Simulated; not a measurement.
```xyz
8
Lattice="5.842 0.000 0.000 0.000 5.842 0.000 0.000 0.000 5.842" Properties=species:S:1:pos:R:3 pbc="T T T" subject="A hypothetical structure for CsK3H4" method="DFT, PBEsol, plane-wave PAW, files of the set soft_1, scalar-relativistic, no spin, cell and ions relaxed at zero pressure; PAW set soft_1" program="unnamed code" settings="cutoff 420 eV, 5×5×5 k-mesh, Fermi-Dirac occupations, smearing width 0.05 eV, PAW set soft 1" cost="1 run, 2.6 s in all on 4 threads of Arm Neoverse V1, shared host (the runs of this entry)" notes="Spin-orbit coupling is left out, which can matter for elements this heavy." space_group_relaxed="Pm-3m" conventional_cell="a = 5.842, b = 5.842, c = 5.842 Å; α = 90.0°, β = 90.0°, γ = 90.0°" volume_per_atom="24.92 Å³ (guess 24.92)"
Cs    2.921    2.921    2.921
K     2.921    0.000    0.000
K     0.000    2.921    0.000
K     0.000    0.000    2.921
H     0.000    2.921    2.921
H     2.921    0.000    2.921
H     2.921    2.921    0.000
H     0.000    0.000    0.000
```

[Logs are printed without paths, hosts, clocks, repeated set-up lines and the standing remarks that a program may print on its own settings, such as how far it seeks lower states.]

[Hosts, paths, dates, database ids (printed as entryN), source tags and the programs' standing remarks are cut or masked in the printed files.]
